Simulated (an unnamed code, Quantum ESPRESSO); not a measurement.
# Ba (Im-3m): electron–phonon coupling with Quantum ESPRESSO, part 2 of 4

Each step names its level of theory.

So far. Step 2 (Relaxing cell and atoms): The largest force is now zero by symmetry and the largest stress component 0.014 GPa. Step 3 (Second program, ground state): With these potentials, mesh and smearing the cell is at 0.04 GPa. The relaxed cell has a = 5.013 Å (conventional setting).

## 4. Phonons and couplings with ph.x: Fermi–Dirac smearing of 0.1 eV

Level of this step: DFT PBE, scalar-relativistic, plane waves, GBRV ultrasoft pseudopotentials (Quantum ESPRESSO).

ph.x gives each mode's frequency and linewidth; λ of a mode follows from Gaussian double-delta sums over the k mesh, here at four widths.

File ph.in:

```
phonons and couplings
 &inputph
    prefix='x',
    outdir='./tmp',
    tr2_ph=1.0d-15,
    fildyn='x.dyn',
    fildvscf='dvscf',
    ldisp=.true.,
    nq1=2,
    nq2=2,
    nq3=2,
    electron_phonon='simple',
    el_ph_ngauss=0,
    el_ph_sigma=0.00734986,
    el_ph_nsigma=4,
    alpha_mix(1)=0.5,
    amass(1)=137.327,
 /
```

Run with:

```bash
$ OMP_NUM_THREADS=1 mpirun -n 4 ph.x -nk 4 -in ph.in > ph.x.log
```

What it wrote:

```text
[banner, memory and clock lines left out]
Program PHONON v.7.5

     ./tmp/x.save/

     IMPORTANT: XC functional enforced from input :
     Exchange-correlation= PBE
                           (   1   4   3   4   0   0   0)
     Any further DFT definition will be discarded
     Please, verify this is what you really want

     G-vector sticks info

     negative rho (up, down):  8.852E-02 0.000E+00
     Reading collected, re-writing distributed wavefunctions in ./tmp/

     Dynamical matrices for ( 2, 2, 2)  uniform grid of q-points
     (   3 q-points):
       N         xq(1)         xq(2)         xq(3)
       1   0.000000000   0.000000000   0.000000000
       2  -0.433012702  -0.433012702   0.000000000
       3  -0.866025404  -0.866025404  -0.866025404

     Number and degeneracy of irreps per q-point
       N         xq(1)         xq(2)         xq(3)   N irreps
       1   0.000000000   0.000000000   0.000000000       1
        3
       2  -0.433012702  -0.433012702   0.000000000       3
     No degeneracy
       3  -0.866025404  -0.866025404  -0.866025404       1
        3

     Saving dvscf to file. Distribute only q points, not irreducible representations.

     Calculation of q =    0.0000000   0.0000000   0.0000000

     phonons and couplings

     bravais-lattice index     =            0
     lattice parameter (alat)  =       8.2040  a.u.
     unit-cell volume          =     425.0693 (a.u.)^3
     number of atoms/cell      =            1
     number of atomic types    =            1
     kinetic-energy cut-off    =      45.0000  Ry
     charge density cut-off    =     360.0000  Ry
     convergence threshold     =      1.0E-15
     beta                      =       0.5000
     number of iterations used =            4
     Exchange-correlation= PBE
                           (   1   4   3   4   0   0   0)

     celldm(1)=    8.20403  celldm(2)=    0.00000  celldm(3)=    0.00000
     celldm(4)=    0.00000  celldm(5)=    0.00000  celldm(6)=    0.00000

     crystal axes: (cart. coord. in units of alat)
               a(1) = ( -0.5774  0.5774  0.5774 )
               a(2) = (  0.5774 -0.5774  0.5774 )
               a(3) = (  0.5774  0.5774 -0.5774 )

     reciprocal axes: (cart. coord. in units 2 pi/alat)
               b(1) = ( -0.0000  0.8660  0.8660 )
               b(2) = (  0.8660 -0.0000  0.8660 )
               b(3) = (  0.8660  0.8660  0.0000 )

     Atoms inside the unit cell:

     Cartesian axes

     site n.  atom      mass           positions (alat units)
        1  Ba    137.3270   tau(    1) = (    0.00000    0.00000    0.00000  )

     Computing dynamical matrix for
                    q = (   0.0000000   0.0000000   0.0000000 )

     49 Sym.Ops. (with q -> -q+G )

     G cutoff =  613.7580  (  49181 G-vectors)     FFT grid: ( 50, 50, 50)
     G cutoff =  306.8790  (  17357 G-vectors)  smooth grid: ( 36, 36, 36)

     number of k points=    29  Fermi-Dirac smearing, width (Ry)=  0.0073

     PseudoPot. # 1 for Ba read from file:
     ./pseudo/Ba.upf
     Pseudo is Ultrasoft + core correction, Zval = 10.0
     Using radial grid of  907 points,  7 beta functions with:
                l(1) =   0
                l(2) =   0
                l(3) =   1
                l(4) =   1
                l(5) =   2
                l(6) =   2
                l(7) =   3
     Q(r) pseudized with  6 coefficients,  rinner =    1.700   1.700   1.700
                                                       1.700   1.700   1.700
                                                       1.700

     Mode symmetry, O_h (m-3m)  point group:

     Atomic displacements:
     There are    1 irreducible representations

     Representation     1      3 modes -  To be done

     Alpha used in Ewald sum =   2.8000

     negative rho (up, down):  8.852E-02 0.000E+00

     Representation #   1 modes #   1   2   3

     Self-consistent Calculation

     Pert. #  1: Fermi energy shift (Ry) =     8.2718E-25     3.1347E-38
     Pert. #  2: Fermi energy shift (Ry) =    -2.7573E-25    -1.5673E-38
     Pert. #  3: Fermi energy shift (Ry) =    -4.8252E-25     3.1347E-38

      thresh= 1.000E-02 alpha_mix =  0.500 |ddv_scf|^2 =  1.099E-07

     Pert. #  1: Fermi energy shift (Ry) =    -2.2403E-25     2.4489E-40
     Pert. #  2: Fermi energy shift (Ry) =    -1.2063E-25     2.4489E-40
     Pert. #  3: Fermi energy shift (Ry) =    -1.5779E-25     0.0000E+00

      thresh= 3.315E-05 alpha_mix =  0.500 |ddv_scf|^2 =  4.768E-09

     Pert. #  1: Fermi energy shift (Ry) =    -4.3082E-26    -1.5306E-41
     Pert. #  2: Fermi energy shift (Ry) =     6.0315E-26     4.5918E-41
     Pert. #  3: Fermi energy shift (Ry) =     1.1848E-26    -3.4438E-41

      thresh= 6.905E-06 alpha_mix =  0.500 |ddv_scf|^2 =  5.825E-10

     Pert. #  1: Fermi energy shift (Ry) =    -1.0340E-25     3.8265E-42
     Pert. #  2: Fermi energy shift (Ry) =     0.0000E+00    -1.1479E-41
     Pert. #  3: Fermi energy shift (Ry) =    -3.0696E-26    -1.0523E-41

      thresh= 2.413E-06 alpha_mix =  0.500 |ddv_scf|^2 =  1.117E-12

     Pert. #  1: Fermi energy shift (Ry) =     6.8932E-26    -2.3915E-43
     Pert. #  2: Fermi energy shift (Ry) =     5.1699E-26    -1.1958E-43
     Pert. #  3: Fermi energy shift (Ry) =    -2.4234E-26    -2.3915E-43

      thresh= 1.057E-07 alpha_mix =  0.500 |ddv_scf|^2 =  1.002E-14

     Pert. #  1: Fermi energy shift (Ry) =    -3.4466E-26     1.7937E-43
     Pert. #  2: Fermi energy shift (Ry) =     5.1699E-26    -2.9894E-43
     Pert. #  3: Fermi energy shift (Ry) =    -4.8468E-26    -1.1958E-43

      thresh= 1.001E-08 alpha_mix =  0.500 |ddv_scf|^2 =  3.581E-16

     End of self-consistent calculation

     Convergence has been achieved

     Number of q in the star =    1
     List of q in the star:
          1   0.000000000   0.000000000   0.000000000

     Diagonalizing the dynamical matrix

     q = (    0.000000000   0.000000000   0.000000000 )

 **************************************************************************
     freq (    1) =      -0.098904 [THz] =      -3.299087 [cm-1]
     freq (    2) =      -0.098904 [THz] =      -3.299087 [cm-1]
     freq (    3) =      -0.098904 [THz] =      -3.299087 [cm-1]
 **************************************************************************

     Mode symmetry, O_h (m-3m)  point group:

     freq (   1-   3) =         -3.3  [cm-1]   --> T_1u G_15  G_4- I

     Gaussian Broadening:   0.007 Ry, ngauss=   0
     DOS =  6.003242 states/spin/Ry/Unit Cell at Ef=  5.874975 eV
     double delta at Ef =884.110088
     lambda(    1)=  0.0000   gamma=    0.00 GHz
     lambda(    2)=  0.0000   gamma=    0.00 GHz
     lambda(    3)=  0.0000   gamma=    0.00 GHz

[...]
k =-0.3248-0.5413-0.6495 (  2165 PWs)   bands (ev):

[...]
k = 0.2165 0.2165 0.2165 (  2178 PWs)   bands (ev):

[...]
k =-0.6495-0.6495-0.6495 (  2169 PWs)   bands (ev):

[...]
k = 0.3248 0.3248 0.2165 (  2165 PWs)   bands (ev):

[...]
k =-0.5413-0.5413-0.6495 (  2167 PWs)   bands (ev):

[...]
k = 0.4330 0.4330 0.2165 (  2168 PWs)   bands (ev):

[...]
k =-0.4330-0.4330-0.6495 (  2168 PWs)   bands (ev):

[...]
k = 0.0000 0.0000 0.2165 (  2162 PWs)   bands (ev):

[...]
k =-0.8660-0.8660-0.6495 (  2154 PWs)   bands (ev):

[...]
k = 0.4330 0.3248 0.3248 (  2181 PWs)   bands (ev):

[...]
k =-0.4330-0.5413-0.5413 (  2181 PWs)   bands (ev):

[...]
k = 0.0000-0.1083 0.3248 (  2162 PWs)   bands (ev):

[...]
k =-0.8660-0.9743-0.5413 (  2156 PWs)   bands (ev):

[...]
k =-0.0000-0.2165 0.4330 (  2163 PWs)   bands (ev):

[...]
k = 0.1083-0.1083 0.4330 (  2166 PWs)   bands (ev):

[...]
k = 0.4330 0.4330 0.4330 (  2136 PWs)   bands (ev):

[...]
k = 0.0000 0.0000 0.4330 (  2178 PWs)   bands (ev):

[...]
k =-0.0000-0.1083 0.5413 (  2156 PWs)   bands (ev):

[...]
k =-1.7321-1.0825-1.0825 (  2170 PWs)   bands (ev):

[...]
k =-0.7578-0.1083-0.2165 (  2161 PWs)   bands (ev):

   -22.9148  -8.2777  -8.2136  -8.1092   5.7911   5.8186   7.4519   8.7742
[...]
k =-1.6238-0.9743-1.0825 (  2162 PWs)   bands (ev):

   -22.9603  -8.1108  -7.9733  -7.9420   3.9601   7.1509   7.2100   8.5887
     8.6005   9.3080  11.4694  11.8737

          k =-0.0000-0.0000 0.6495 (  2154 PWs)   bands (ev):

   -22.9117  -8.2399  -8.1954  -8.1954   5.6217   5.6857   8.6177   8.6177
     9.0832   9.8558  12.2956  12.2956

          k =-0.8660-0.8660-0.2165 (  2162 PWs)   bands (ev):

   -22.9650  -8.0174  -7.9697  -7.9697   3.7183   7.5982   7.5982   8.0108
     8.0311   9.5165  11.6459  11.6459

          k =-0.8660-0.1083-0.1083 (  2176 PWs)   bands (ev):

   -22.9067  -8.2647  -8.2193  -8.1995   5.5189   5.5538   8.6729   8.8717
    10.0086  10.7052  11.2416  11.3875

          k =-1.7321-0.9743-0.9743 (  2167 PWs)   bands (ev):

   -22.9711  -7.9966  -7.9470  -7.9252   3.4442   7.5086   7.5700   8.0242
     8.8197   9.0938  11.2587  11.3583

          k =-0.8660-0.8660-0.8660 (  2214 PWs)   bands (ev):

   -22.9021  -8.2436  -8.2436  -8.2436   5.3646   5.3646   9.9348   9.9348
     9.9348  10.6446  10.6446  10.6446

          k =-1.7321-1.7321-1.7321 (  2171 PWs)   bands (ev):

   -22.9774  -7.9248  -7.9248  -7.9248   3.1579   7.7433   7.7433   7.7433
     9.1440   9.1440  12.9208  12.9208

     the Fermi energy is     5.9149 ev

     Writing config to output data dir ./tmp/_ph0/x.q_3/x.save/ :
     XML data file

     phonons and couplings

     bravais-lattice index     =            0
     lattice parameter (alat)  =       8.2040  a.u.
     unit-cell volume          =     425.0693 (a.u.)^3
     number of atoms/cell      =            1
     number of atomic types    =            1
     kinetic-energy cut-off    =      45.0000  Ry
     charge density cut-off    =     360.0000  Ry
     convergence threshold     =      1.0E-15
     beta                      =       0.5000
     number of iterations used =            4
     Exchange-correlation= PBE
                           (   1   4   3   4   0   0   0)

     celldm(1)=    8.20403  celldm(2)=    0.00000  celldm(3)=    0.00000
     celldm(4)=    0.00000  celldm(5)=    0.00000  celldm(6)=    0.00000

     crystal axes: (cart. coord. in units of alat)
               a(1) = ( -0.5774  0.5774  0.5774 )
               a(2) = (  0.5774 -0.5774  0.5774 )
               a(3) = (  0.5774  0.5774 -0.5774 )

     reciprocal axes: (cart. coord. in units 2 pi/alat)
               b(1) = ( -0.0000  0.8660  0.8660 )
               b(2) = (  0.8660 -0.0000  0.8660 )
               b(3) = (  0.8660  0.8660  0.0000 )

     Atoms inside the unit cell:

     Cartesian axes

     site n.  atom      mass           positions (alat units)
        1  Ba    137.3270   tau(    1) = (    0.00000    0.00000    0.00000  )

     Computing dynamical matrix for
                    q = (  -0.8660254  -0.8660254  -0.8660254 )

     49 Sym.Ops. (with q -> -q+G )

     G cutoff =  613.7580  (  49181 G-vectors)     FFT grid: ( 50, 50, 50)
     G cutoff =  306.8790  (  17357 G-vectors)  smooth grid: ( 36, 36, 36)

     number of k points=    58  Fermi-Dirac smearing, width (Ry)=  0.0073

     PseudoPot. # 1 for Ba read from file:
     ./pseudo/Ba.upf
     Pseudo is Ultrasoft + core correction, Zval = 10.0
     Using radial grid of  907 points,  7 beta functions with:
                l(1) =   0
                l(2) =   0
                l(3) =   1
                l(4) =   1
                l(5) =   2
                l(6) =   2
                l(7) =   3
     Q(r) pseudized with  6 coefficients,  rinner =    1.700   1.700   1.700
                                                       1.700   1.700   1.700
                                                       1.700

     Mode symmetry, O_h (m-3m)  point group:

     Atomic displacements:
     There are    1 irreducible representations

     Representation     1      3 modes -  To be done

     Alpha used in Ewald sum =   2.8000

     negative rho (up, down):  8.852E-02 0.000E+00

     Representation #   1 modes #   1   2   3

     Self-consistent Calculation

      thresh= 1.000E-02 alpha_mix =  0.500 |ddv_scf|^2 =  5.911E-07

      thresh= 7.688E-05 alpha_mix =  0.500 |ddv_scf|^2 =  2.495E-08

      thresh= 1.579E-05 alpha_mix =  0.500 |ddv_scf|^2 =  1.010E-09

      thresh= 3.179E-06 alpha_mix =  0.500 |ddv_scf|^2 =  9.306E-12

      thresh= 3.051E-07 alpha_mix =  0.500 |ddv_scf|^2 =  6.759E-14

      thresh= 2.600E-08 alpha_mix =  0.500 |ddv_scf|^2 =  9.711E-15

      thresh= 9.854E-09 alpha_mix =  0.500 |ddv_scf|^2 =  1.055E-16

     End of self-consistent calculation

     Convergence has been achieved

     Number of q in the star =    1
     List of q in the star:
          1  -0.866025404  -0.866025404  -0.866025404

     Diagonalizing the dynamical matrix

     q = (   -0.866025404  -0.866025404  -0.866025404 )

 **************************************************************************
     freq (    1) =       2.214679 [THz] =      73.873723 [cm-1]
     freq (    2) =       2.214679 [THz] =      73.873723 [cm-1]
     freq (    3) =       2.214679 [THz] =      73.873723 [cm-1]
 **************************************************************************

     Mode symmetry, O_h (m-3m)  point group:

     freq (   1-   3) =         73.9  [cm-1]   --> T_1u G_15  G_4-

     Gaussian Broadening:   0.007 Ry, ngauss=   0
     DOS =  6.003242 states/spin/Ry/Unit Cell at Ef=  5.874976 eV
     double delta at Ef =  6.679081
[...]
Gaussian Broadening:   0.015 Ry, ngauss=   0
     DOS =  7.514860 states/spin/Ry/Unit Cell at Ef=  5.907564 eV
     double delta at Ef = 71.799865
[...]
lambda(    2)=  0.0216   gamma=    0.76 GHz
     lambda(    3)=  0.0216   gamma=    0.76 GHz

     Gaussian Broadening:   0.022 Ry, ngauss=   0
     DOS =  8.793803 states/spin/Ry/Unit Cell at Ef=  5.924567 eV
     double delta at Ef = 75.235251
     lambda(    1)=  0.0151   gamma=    0.62 GHz
     lambda(    2)=  0.0151   gamma=    0.62 GHz
     lambda(    3)=  0.0151   gamma=    0.62 GHz

     Gaussian Broadening:   0.029 Ry, ngauss=   0
     DOS = 10.003723 states/spin/Ry/Unit Cell at Ef=  5.928803 eV
     double delta at Ef =112.780523
     lambda(    1)=  0.0156   gamma=    0.73 GHz
     lambda(    2)=  0.0156   gamma=    0.73 GHz
     lambda(    3)=  0.0156   gamma=    0.73 GHz
```

This step gave:

```yaml
highest_frequency_solved_or_plainly_interpolated: 74.13 cm⁻¹
omega_log_against_width: 3.28, 3.28, 3.292, 3.409 meV, at widths 0.1 to 0.4 eV
```

As ph.x prints them, no sum rule imposed; at the zone centre the sum is no linewidth. Double-delta sums:

```tsv
q1	q2	q3	star	mode	omega (meV)	lambda_q, sigma 0.1 eV	lambda_q, sigma 0.2 eV	lambda_q, sigma 0.3 eV	lambda_q, sigma 0.4 eV	half width at sigma 0.2 (meV)
0	0	0	1	1	-0.409	0	0	0	0	0
0	0	0	1	2	-0.409	0	0	0	0	0
0	0	0	1	3	-0.409	0	0	0	0	0
0	0	0.5	6	1	2.988	0.2519	0.4232	0.5893	0.6313	0.006576
0	0	0.5	6	2	6.427	0.0328	0.0299	0.0389	0.0597	0.002151
0	0	0.5	6	3	9.191	1.00e-4	0.008	0.0228	0.038	0.001158
0.5	0.5	0.5	1	1	9.159	0.0026	0.0216	0.0151	0.0156	0.003143
0.5	0.5	0.5	1	2	9.159	0.0026	0.0216	0.0151	0.0156	0.003143
0.5	0.5	0.5	1	3	9.159	0.0026	0.0216	0.0151	0.0156	0.003143
```

Mean over the q mesh without its centre; few wavevectors enter, so none of the widths can be taken as converged. The coupling constant λ, lambda by Gaussian width:

```tsv
Gaussian width (eV)	coupling constant λ, lambda
0.100	0.245
0.200	0.405
0.300	0.565
0.400	0.631
```

λ runs from 0.245 at 0.1 eV to 0.631 at 0.4 eV.

(Continued in part 3 of 4.)

[Logs are printed without paths, hosts, clocks, repeated set-up lines and the standing remarks that a program may print on its own settings, such as how far it seeks lower states.]

[Hosts, paths, dates, database ids (printed as entryN), source tags and the programs' standing remarks are cut or masked in the printed files.]
